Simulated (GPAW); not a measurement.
# STM contrast on 1T-ZnCl2 monolayer, part 2 of 2

Wanted: filled- and empty-state images of 1T-ZnCl2 monolayer, with its work function.

GPAW 26.7.0; GPAW, PAW setups; layer in a repeated cell with vacuum, relaxation of atoms and in-plane cell (the session's first sound run).

So far. Step 2 (Relaxation): The relaxation lowered the energy of the cell by 2.26 eV (energies extrapolated to zero smearing; the optimiser's log prints free energies). The largest force left on a free atom is 0.0045 eV/Å.

## (3) The slab's potential (continued)

Level of this step: GPAW, PAW setups; slab in vacuum (GPAW).

Tip height over the top atom over a1 and a2. Sample bias 2 V, constant current at the mean current 3.0 Å over the top atom.

Values in Å, 12 rows by 16 columns, each cell a mean:
```
2.985 2.990 2.995 3.001 3.009 3.018 3.020 3.020 3.020 3.019 3.015 3.006 2.998 2.993 2.988 2.985
2.988 2.995 3.003 3.012 3.023 3.033 3.037 3.038 3.036 3.028 3.017 3.007 2.999 2.991 2.986 2.984
2.994 3.006 3.017 3.030 3.043 3.049 3.050 3.050 3.044 3.030 3.017 3.006 2.994 2.985 2.982 2.984
3.003 3.016 3.029 3.042 3.049 3.050 3.050 3.050 3.040 3.026 3.014 3.001 2.991 2.985 2.985 2.991
3.006 3.019 3.033 3.045 3.050 3.050 3.048 3.039 3.023 3.010 2.999 2.988 2.981 2.979 2.984 2.995
3.005 3.018 3.033 3.043 3.047 3.044 3.035 3.021 3.007 2.997 2.986 2.976 2.973 2.975 2.984 2.995
3.006 3.018 3.026 3.028 3.028 3.025 3.015 3.003 2.992 2.983 2.974 2.970 2.971 2.976 2.985 2.996
3.005 3.012 3.014 3.014 3.014 3.010 3.001 2.990 2.979 2.973 2.970 2.970 2.971 2.975 2.983 2.995
2.996 2.999 3.001 2.999 2.996 2.992 2.986 2.977 2.971 2.970 2.971 2.970 2.971 2.976 2.984 2.991
2.988 2.992 2.992 2.988 2.985 2.985 2.982 2.977 2.974 2.976 2.975 2.975 2.977 2.982 2.984 2.985
2.986 2.987 2.986 2.983 2.984 2.987 2.989 2.989 2.990 2.991 2.989 2.989 2.988 2.984 2.983 2.984
2.983 2.985 2.986 2.987 2.992 2.999 3.002 3.001 3.002 3.002 3.002 2.999 2.993 2.987 2.986 2.985
```
Columns: a1 from 0 to 0.944; rows upwards: a2 from 0 to 0.944.

Local density of states summed over the bias window over a1 and a2. Sample bias 2 V, constant height 3.0 Å over the top atom.

Values in units of 1e-6 arbitrary, 12 rows by 16 columns, each cell a mean:
```
3.6 3.7 3.7 3.7 3.8 3.8 3.9 3.8 3.8 3.8 3.8 3.8 3.7 3.7 3.6 3.6
3.6 3.7 3.8 3.8 3.9 3.9 4.0 4.0 3.9 3.9 3.8 3.8 3.7 3.7 3.6 3.6
3.7 3.8 3.8 3.9 4.0 4.0 4.0 4.0 4.0 3.9 3.8 3.8 3.7 3.6 3.6 3.6
3.8 3.8 3.9 4.0 4.0 4.0 4.0 4.0 4.0 3.9 3.8 3.7 3.7 3.6 3.6 3.7
3.8 3.8 3.9 4.0 4.0 4.0 4.0 4.0 3.9 3.8 3.7 3.6 3.6 3.6 3.6 3.7
3.8 3.8 3.9 4.0 4.0 4.0 3.9 3.9 3.8 3.7 3.6 3.6 3.5 3.6 3.6 3.7
3.8 3.8 3.9 3.9 3.9 3.9 3.8 3.7 3.7 3.6 3.6 3.5 3.5 3.6 3.6 3.7
3.8 3.8 3.8 3.8 3.8 3.8 3.7 3.7 3.6 3.5 3.5 3.5 3.5 3.6 3.6 3.7
3.7 3.7 3.7 3.7 3.7 3.7 3.6 3.6 3.5 3.5 3.5 3.5 3.5 3.6 3.6 3.7
3.6 3.7 3.7 3.6 3.6 3.6 3.6 3.6 3.6 3.6 3.6 3.6 3.6 3.6 3.6 3.6
3.6 3.6 3.6 3.6 3.6 3.6 3.7 3.6 3.7 3.7 3.7 3.6 3.6 3.6 3.6 3.6
3.6 3.6 3.6 3.6 3.7 3.7 3.7 3.7 3.7 3.7 3.7 3.7 3.7 3.6 3.6 3.6
```
Columns: a1 from 0 to 0.944; rows upwards: a2 from 0 to 0.944.

The layer is gapped, so the Fermi level lies somewhere inside the gap, set by smearing and numerics, and these work functions are no property of the material; the band edges below the vacuum level are. The potential is flat to 2.8e-5 eV/Å where it is read, so the vacuum is wide enough. At -1.5 V the search found no usable constant-current contour near the set height, since the window lies inside the gap and carries no current, so the printed corrugation is no image; it is left out.

## (4) A changed run

One more run, with changed settings.

run.py reads:

```python
import json
import numpy as np
from ase import Atoms
from gpaw import GPAW, PW

slab = Atoms(
    ['Cl', 'Zn', 'Cl'],
    positions=[
        [1.79814, 1.03815, 8.00000],
        [-0.00000, 0.00000, 9.36785],
        [0.00000, 2.07631, 10.73570]],
    cell=[[3.59627, 0.0, 0.0], [-1.79814, 3.11446, 0.0], [0.0, 0.0, 18.7357]],
    pbc=[True, True, False])

slab.calc = GPAW(mode=PW(400), xc='PBE', kpts={'size': (12, 12, 1), 'gamma': True},
                 occupations={'name': 'fermi-dirac', 'width': 0.05}, nbands='160%',
                 convergence={'density': 1e-05}, maxiter=75,
                 poissonsolver={'dipolelayer': 'xy'},
                 symmetry={'tolerance': 1e-3}, txt='slab.txt')
result = {}
energy = slab.get_potential_energy()
fermi = slab.calc.get_fermi_level()
v = slab.calc.get_electrostatic_potential().mean((0, 1)) - fermi
n = slab.calc.get_pseudo_density().mean((0, 1))
L = slab.cell[2, 2]
z = np.arange(len(v)) * L / len(v)
low, high = slab.positions[:, 2].min(), slab.positions[:, 2].max()
below, above = np.interp([low - 1.0, high + 1.0], z, v)
slopes = [np.interp(x, z, np.gradient(v, z)) for x in (low - 1.0, high + 1.0)]
eps = np.array([[slab.calc.get_eigenvalues(k, s) for k in range(len(slab.calc.get_ibz_k_points()))]
                for s in range(slab.calc.get_number_of_spins())]) - fermi
top, bottom = eps[eps < 0].max(), eps[eps > 0].min()
dipole = slab.get_dipole_moment()[2]
print(f'energy {energy:.4f} eV, Fermi level {fermi:.4f} eV, dipole {dipole:.5f} e A')
print(f'potential 1.0 A off the faces, from the Fermi level: lower {below:.4f} eV, upper {above:.4f} eV')
print(f'slope of the potential there: lower {slopes[0]:.5f}, upper {slopes[1]:.5f} eV/A')
print(f'nearest levels on the mesh: {top:.4f} and {bottom:.4f} eV')
print('magnetic moment', round(slab.get_magnetic_moment(), 3))
result.update(energy=energy, fermi=fermi, dipole=dipole, below=below, above=above, slopes=slopes, edges=[top, bottom],
              z=z.tolist(), v=v.tolist(), n=n.tolist(), positions=slab.positions.tolist(),
              forces=slab.get_forces(apply_constraint=False).tolist(), moments=slab.get_magnetic_moments().tolist())
json.dump(result, open('result.json', 'w'))
```

On the command line:

```bash
> OMP_NUM_THREADS=1 OPENBLAS_NUM_THREADS=1 python run.py
```

What it wrote:

```text
energy -7.9724 eV, Fermi level -2.4336 eV, dipole -0.00002 e A
potential 1.0 A off the faces, from the Fermi level: lower 3.8501 eV, upper 3.8501 eV
slope of the potential there: lower -4.90259, upper 4.90259 eV/A
nearest levels on the mesh: -2.6189 and 1.8637 eV
magnetic moment 0.0
```

It took 21 s on 1 thread of Intel Xeon Platinum 8488C (Sapphire Rapids), shared host; peak memory 0.2 GiB.

The run finished. A setting was moved off its sound value on purpose, so it serves as a test and not as the result.

The fault put into the input: the potential probed 1 A off the face (probe = 1.0).

## (5) What came out

| Quantity | Value |
| --- | --- |
| work function, both faces (Fermi level placed in the gap by the smearing) | 5.26 eV |
| ionisation energy from the upper face (highest filled level on the mesh) | 7.88 eV |
| electron affinity from the upper face (lowest empty Kohn-Sham level on the mesh) | 3.40 eV |
| dipole along the normal | -1.8e-5 e Å, near the numerical noise |
| corrugation at 2 V | 0.0813 Å |

**Reading.** At 2 V the tip height varies by 0.081 Å over the cell. Negative sample bias images filled states, positive bias empty ones. The levels nearest the Fermi level on the mesh lie 4.48 eV apart, so the slab is gapped there: the smearing puts the Fermi level inside the gap, and from either face the ionisation energy is the work function plus 2.6 eV. Both are Kohn-Sham levels on the mesh, and semilocal gaps are too small, so the affinity tends to come out too large and the ionisation energy too small. The images are of Tersoff-Hamann type: an s-wave tip, no tip-sample forces, heights closer than in a microscope. The starting lattice was a guess from atomic radii; the relaxation moved it by 17 %. Biases count from a Fermi level whose place in the gap is arbitrary, so only their reach past the band edges has a meaning. The layer's cell and atoms come from the relaxation; spin-orbit coupling and temperature are left out.

[Logs are printed without paths, hosts, clocks, repeated set-up lines and the standing remarks that a program may print on its own settings, such as how far it seeks lower states.]

[Hosts, paths, dates, database ids (printed as entryN), source tags and the programs' standing remarks are cut or masked in the printed files.]
